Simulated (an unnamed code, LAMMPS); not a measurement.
# Liquid 1,4-dioxane at 340 K (182 atoms): a short ab initio trajectory, part 2 of 2

Aim: follow liquid 1,4-dioxane at 340 K (182 atoms) for a short time with forces from DFT, then look at structure and electrons in the last frame.

unnamed code; Kohn-Sham DFT, RPBE+D3(BJ), PAW (set soft_2), plane waves.

The cell: 52 C, 26 O and 104 H. The network of contacts between molecules at the start is that of the classical potential that made the cell. The density was typed from a rule of thumb and may lie off the real one at this temperature. The Brillouin zone is sampled at Γ only, in a cell whose shortest periodic width is 12 Å.

So far, density (g/cm³): step 5 (structure statistics late in the run) 1.03.

## 6. Single point at the last frame

The last frame is solved again with fuller output, to read the electronic structure of a thermally displaced geometry.

input.yaml reads:

```yaml
crystal:
  lattice:
    - [12.26837, 0.0, 0.0]
    - [0.0, 12.26837, 0.0]
    - [0.0, 0.0, 12.26837]
  atoms:
    - { symbol: C, position: [0.88634, 0.2732, 0.55652] }
    - { symbol: C, position: [0.8897, 0.39666, 0.51682] }
    - { symbol: O, position: [0.9314, 0.41126, 0.41049] }
    - { symbol: C, position: [0.01018, 0.32442, 0.37393] }
    - { symbol: C, position: [0.06365, 0.27342, 0.47281] }
    - { symbol: O, position: [0.99136, 0.21873, 0.54596] }
    - { symbol: H, position: [0.82496, 0.22226, 0.52244] }
    - { symbol: H, position: [0.85692, 0.2745, 0.63985] }
    - { symbol: H, position: [0.93393, 0.44964, 0.57821] }
    - { symbol: H, position: [0.80079, 0.42618, 0.5181] }
    - { symbol: H, position: [0.07269, 0.36218, 0.31683] }
    - { symbol: H, position: [0.96541, 0.26268, 0.32853] }
    - { symbol: H, position: [0.1271, 0.21406, 0.448] }
    - { symbol: H, position: [0.10473, 0.34653, 0.51834] }
    - { symbol: C, position: [0.29529, 0.24185, 0.15812] }
    - { symbol: C, position: [0.19283, 0.26012, 0.09089] }
    - { symbol: O, position: [0.16117, 0.37018, 0.09521] }
    - { symbol: C, position: [0.24716, 0.43885, 0.04834] }
    - { symbol: C, position: [0.35297, 0.42044, 0.11088] }
    - { symbol: O, position: [0.37713, 0.30709, 0.11186] }
    - { symbol: H, position: [0.31628, 0.15347, 0.15968] }
    - { symbol: H, position: [0.27541, 0.25906, 0.24516] }
    - { symbol: H, position: [0.12584, 0.22161, 0.13155] }
    - { symbol: H, position: [0.20289, 0.2399, 0.00354] }
    - { symbol: H, position: [0.21539, 0.52489, 0.05125] }
    - { symbol: H, position: [0.26326, 0.41683, 0.96521] }
    - { symbol: H, position: [0.42219, 0.45438, 0.06659] }
    - { symbol: H, position: [0.34062, 0.44945, 0.19315] }
    - { symbol: C, position: [0.61842, 0.85415, 0.14197] }
    - { symbol: C, position: [0.54447, 0.76493, 0.20434] }
    - { symbol: O, position: [0.57845, 0.7397, 0.30904] }
    - { symbol: C, position: [0.60492, 0.83779, 0.36042] }
    [... 144 atom lines left out ...]
    - { symbol: H, position: [0.35479, 0.5545, 0.64861] }
    - { symbol: H, position: [0.30644, 0.67214, 0.57319] }
    - { symbol: H, position: [0.57364, 0.48493, 0.45027] }
    - { symbol: H, position: [0.45255, 0.51895, 0.37109] }
    - { symbol: H, position: [0.45607, 0.32621, 0.45899] }
    - { symbol: H, position: [0.44341, 0.40485, 0.5882] }
kpoints:
  mp_grid: { grid: [1, 1, 1] }
hamiltonian:
  xc: rpbe
  dispersion: d3bj
scf:
  occupations: { method: gaussian, width: 0.05 }
output:
  forces: true
  stress: true
  populations: intrinsic
  dos:
    method: { smearing: { sigma: 0.15 } }
    de: 0.1
    projected: { site_lists: { C: [C], H: [H], O: [O] } }
  eigenvalues: true
  write_density: true
  write_potential: true
  volumetric_format: npy
  elf: true
```

On the command line:

```
> dft run input.yaml --threads 4 --pin off --max-ram 8192MiB --backend cpu --events-out ev --progress --plain --runs-dir out
```

Wall time 37 s (4 threads of Arm Neoverse V1, shared host); peak memory 2.5 GiB.

The program notes that the exchange-correlation potential is rough where the density is thin.

Numbers from this run:

```yaml
free_energy: -29587.1720 eV
free_energy_per_atom: -162.5669 eV/atom
scf_cycles: 10
pressure: -0.1493 GPa
r_m_s_force_component: 0.8687 eV/Å
longest_force: 4.623 eV/Å
fermi_energy: 1.83 eV
spacing_of_highest_filled_and_lowest_empty_level: 4.267 eV
```

Length of the force by element:

```
element  coordination  atoms  mean length of the force (eV/Å)  spread  least  most
      C           all     52                             1.86   0.870  0.228  4.62
      H           all    104                             1.07   0.556  0.249  3.21
      O           all     26                             1.20   0.462  0.543  2.20
```

Intrinsic-atomic-orbital charges by element:

```
element  coordination  atoms  mean charge (e)  spread   least    most
      C           all     52           -0.129   0.018  -0.172  -0.091
      H           all    104            0.168  0.0194   0.121   0.230
      O           all     26           -0.412  0.0145  -0.439  -0.372
```

Density of states as counts of states in windows of 1 eV (from the Fermi level), total and the larger projections:

```
from (eV)  to (eV)  total   C p   O p   H s   C s
      -14      -13   31.4   5.5   7.1   6.0  11.1
      -13      -12    0.5   0.1   0.2   0.1   0.2
      -12      -11    4.8   1.6   0.4   1.4   1.0
      -11      -10   20.8   6.4   0.6   7.0   5.3
      -10       -9   45.2  24.4  10.5   7.8   0.8
       -9       -8   39.2  20.8  11.4   5.3   0.7
       -8       -7   33.1  18.0   5.5   8.6   0.2
       -7       -6   63.3  33.0  13.0  15.5   0.8
       -6       -5   51.5  19.7  18.8  10.1   0.6
       -5       -4   10.7   3.2   4.7   2.1   0.0
       -4       -3   26.9   6.1  16.0   3.4   0.1
       -3       -2   42.2   5.4  29.0   6.8   0.2
       -2       -1    0.3   0.0   0.2   0.0   0.0
       -1        1    0.0   0.0   0.0   0.0   0.0
        1        2    0.3   0.0   0.0   0.1   0.0
        2        3   14.5   2.6   0.5   5.0   1.7
        3        4   34.7   9.4   2.0   8.6   3.4
        4        5   40.4  10.7   2.2  10.0   3.2
```

Between -24 and -14 eV lie 98 more states.

The levels nearest the highest filled one (over half full), pooled over k-points and spins:

```
level less the highest filled one (eV)  occupation
                                -0.240           2
                                -0.181           2
                                -0.160           2
                               -0.0784           2
                                -0.061           2
                                     0           2
                                  4.27           0
                                  4.58           0
                                  4.86           0
                                  4.87           0
                                  4.96           0
                                  4.98           0
```

Valence density in the bc plane at fractional x = 0.253, with atoms of C and H and O within 0.2 Å of it. It is the smooth field of the valence electrons, not physical close to the nuclei.

Ten steps, logarithmic in the rise over the least value, from '0' (0.0 e/Å³) to '9' (6.5 e/Å³), each cell a mean:
```
00000011221124665311012332100000000
00001222110012442100024664211110000
00024676420000110001235676544432000
00136999631000000012356677667653100
00125888521000000013455566677642100
00234666421000000002333323466641000
02456676543211000000111001246531000
02466566654432000000000000122210000
01233334544431000001111100000000000
00000123332211001122222221000000000
00000012211011223455432221000000000
00000000000123455676532110001100000
21000000000124665677641000023321122
53100000000013443456642000134543467
85200000000001111134531000135555799
75211000000000000001110123456655689
65432101111000000000001246677653356
65432112453100000000001256666643345
65321124564210000000000123457875567
64211235664211111000000001258997667
53111245665322333210000000147875567
53100134665334565432100000013332345
21000013443235677653100000000000122
00000012332124676542100000000000000
```
Columns run along b (12.3 Å), rows up along c (12.3 Å). Atoms in or near the plane, at fractional coordinates: C at (0.44, 0.05), H at (0.42, 0.97), C at (0.79, 0.29), O at (0.84, 0.18), C at (0.96, 0.18), O at (0.97, 0.38), C at (0.80, 0.82), C at (0.68, 0.85), H at (0.81, 0.73), O at (0.18, 0.84), H at (0.09, 0.69), C at (0.52, 0.50), H at (0.57, 0.42).

ELF in the bc plane at fractional x = 0.253, with atoms of C and H and O within 0.2 Å of it. It is the smooth field of the valence electrons, not physical close to the nuclei.

Values in units of 1e-1, 13 rows by 16 columns, each cell a mean:
```
0.0 0.3 1.0 2.2 2.2 2.6 9.8 8.2 1.6 0.9 8.4 8.1 1.0 0.8 0.4 0.0
0.1 4.0 7.5 7.6 4.2 0.5 4.0 1.9 1.4 2.6 5.7 6.6 5.4 6.9 4.5 0.3
0.2 2.5 6.6 6.7 2.7 0.2 0.1 0.3 3.8 5.0 4.5 5.8 6.2 6.9 3.7 0.2
6.5 8.9 6.4 6.5 4.4 5.9 3.9 0.1 0.6 1.6 0.8 1.1 8.6 9.8 4.5 0.1
5.4 8.6 4.4 5.9 5.7 8.8 4.3 0.1 0.4 0.5 1.8 1.2 2.2 3.9 0.7 0.1
0.2 0.5 2.0 7.7 4.0 1.2 1.8 2.0 4.8 3.2 6.0 5.4 0.2 0.1 0.2 0.2
2.2 0.3 0.4 1.3 0.4 3.8 7.4 5.1 4.0 5.5 1.5 0.8 4.2 6.6 1.0 1.6
7.6 1.4 0.0 0.0 0.1 3.0 6.3 2.6 7.7 9.9 4.2 0.3 4.9 7.7 4.7 7.1
5.5 3.0 1.8 1.2 3.2 0.6 0.7 0.2 3.0 4.4 2.4 5.8 5.2 7.7 4.9 5.8
6.4 7.2 2.3 6.2 9.8 4.4 0.2 0.6 0.1 0.2 7.4 9.5 5.1 5.7 2.0 5.7
5.4 1.0 3.1 5.4 7.4 1.7 0.4 0.9 0.3 0.1 1.4 1.8 5.0 6.1 6.8 4.4
8.1 0.8 2.5 6.2 7.2 1.4 3.3 4.7 5.9 4.4 0.1 0.4 5.1 6.5 3.0 8.5
5.1 0.3 0.6 5.7 5.5 1.3 5.9 5.4 8.8 4.6 1.2 1.2 0.2 0.4 0.4 5.4
```
Columns run along b (12.3 Å), rows up along c (12.3 Å). Atoms in or near the plane, at fractional coordinates: C at (0.44, 0.05), H at (0.42, 0.97), C at (0.79, 0.29), O at (0.84, 0.18), C at (0.96, 0.18), O at (0.97, 0.38), C at (0.80, 0.82), C at (0.68, 0.85), H at (0.81, 0.73), O at (0.18, 0.84), H at (0.09, 0.69), C at (0.52, 0.50), H at (0.57, 0.42).

Mean intrinsic-atomic-orbital charges: C -0.13, H +0.17, O -0.41 e. The largest share in the top eV of filled states is O p (70 % of the projected weight), and in the lowest eV of empty states H s (47 % of the projected weight).

A closer look about C58, which bears the longest force: 11 atoms, nearest first, numbered in the order of the input, with positions taken from that point.

```
atom      x      y      z  distance (Å)  bonds  intrinsic-atomic-orbital charge (e)     Fx     Fy  Fz (eV/Å)
 C58   0.00   0.00   0.00          0.00      4                                -0.14   4.22  -1.76      -0.68
 H66  -1.00   0.21   0.06          1.03      1                                 0.21  -2.33   0.99       0.89
 H65   0.62  -0.20   0.93          1.13      1                                 0.15  -1.51   0.06      -0.13
 O59   0.70   1.10  -0.62          1.44      2                                -0.41   0.33  -0.45      -0.91
 C57   0.04  -1.31  -0.86          1.56      4                                -0.12  -0.20   0.21      -0.34
 H64  -0.44  -2.12  -0.28          2.18      1                                 0.16   0.25   0.03       0.13
 H63  -0.58  -1.21  -1.78          2.23      1                                 0.16   0.32   0.23       0.28
 C60   2.02   0.67  -1.14          2.42      4                                -0.12  -0.07   1.60      -0.32
 O62   1.37  -1.73  -1.28          2.55      2                                -0.42   0.60   1.18       0.69
 C61   2.36  -0.74  -0.78          2.59      4                                -0.14   0.44  -1.53      -1.33
 H70   2.47  -0.79   0.26          2.60      1                                 0.17  -0.32  -0.23       1.85
```

The column of bonds counts only the pairs H-C within 1.34 Å, C-C within 1.85 Å, C-O within 1.73 Å; other neighbours, such as metal atoms beside each other in a compound, aren't counted, and periodic images can show an atom twice.

## 7. Summary of results

```json
{"mean temperature, second half": "335.9 K", "temperature swing, second half": "11.93 K", "slope of the conserved energy against time, by least squares": "0.0355 meV/atom/ps", "free energy per atom": "-162.5669 eV/atom", "pressure": "-0.1493 GPa", "r.m.s. force component": "0.8687 eV/Å", "gap (highest filled to lowest empty level)": "4.267 eV", "wall time of the 3 DFT runs": "43 min"}
```

What this shows: Over the second half of 115 fs the temperature averages 336 K with swings of 12 K r.m.s. The conserved energy stays within 0.090 meV/atom, peak to peak. The run spans 0.12 ps, too short for its means to be equilibrium values. With the cutoffs above, all C atoms have 4, all H atoms have 1 and all O atoms have 2 bonded neighbours. Between filled and empty levels lie 4.27 eV (at Γ alone); a semilocal functional tends to put such gaps too low. In a disordered cell it changes from sample to sample and from frame to frame.

What to keep in mind: The network of contacts between molecules at the start is that of the classical potential that made the cell; DFT moved the atoms only locally, and no bond changed. The pressure of a single frame lacks the kinetic term, about 0.46 GPa here.

[Logs are printed without paths, hosts, clocks, repeated set-up lines and the standing remarks that a program may print on its own settings, such as how far it seeks lower states.]

[Hosts, paths, dates, database ids (printed as entryN), source tags and the programs' standing remarks are cut or masked in the printed files.]
